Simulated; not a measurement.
Computed results, one entry a study.

**How much does Ga in Al(100), 2x2 scatter?**

The cell holds 48 atoms: 47 Al and 1 Ga. Its edges and angles: a = 5.725 Å, b = 5.725 Å, c = 24.288 Å, α = 90.0°, β = 90.0°, γ = 90.0°. It derives from Al. Regions: lead, 24 atoms (24 Al); scattering region, 24 atoms (23 Al and 1 Ga). The structure is stacked along c, and the current runs across the ab planes.

| Quantity | Value |
| --- | --- |
| method | plane-wave DFT, PBE, PAW files; relaxation with the lead's layers held; PAW set soft_1 (and 2 further levels or steps) |
| program | unnamed code |
| settings of one run | cutoff 420 eV, 4×4×1 k-mesh, Fermi-Dirac occupations, smearing width 0.1 eV, face Al(100), defect Ga, site substitutional, lateral cell 2x2, PAW set soft 1 |
| cost | 3 runs, 7.5 min in all on 4 threads of Arm Neoverse V1, shared host (the runs of this entry) |
| notes | The program’s warnings: symmetry narrowed by constraints. |
| share of channels that pass, rigid | 0.977 |
| area resistance, rigid | 0.0160 fΩ m² |
| resistivity per at.% from the area resistance, times 3/4, rigid | 0.237 µΩ cm |
| share of channels that pass, relaxed | 0.976 |
| area resistance, relaxed | 0.0171 fΩ m² |
| resistivity per at.% from the area resistance, times 3/4, relaxed | 0.253 µΩ cm |

The plane of defects adds 0.017 fΩ m². Scaled to one atomic per cent that is 0.34 µΩ cm as it stands and 0.25 with the factor 3/4 for isotropic scattering on a spherical Fermi surface. These are rough estimates of the dilute value, not bounds. One Ga in each 2x2 cell reflects 2.4 % of the lead's channels.

[Hosts, paths, dates, database ids (printed as entryN), source tags and the programs' standing remarks are cut or masked in the printed files.]
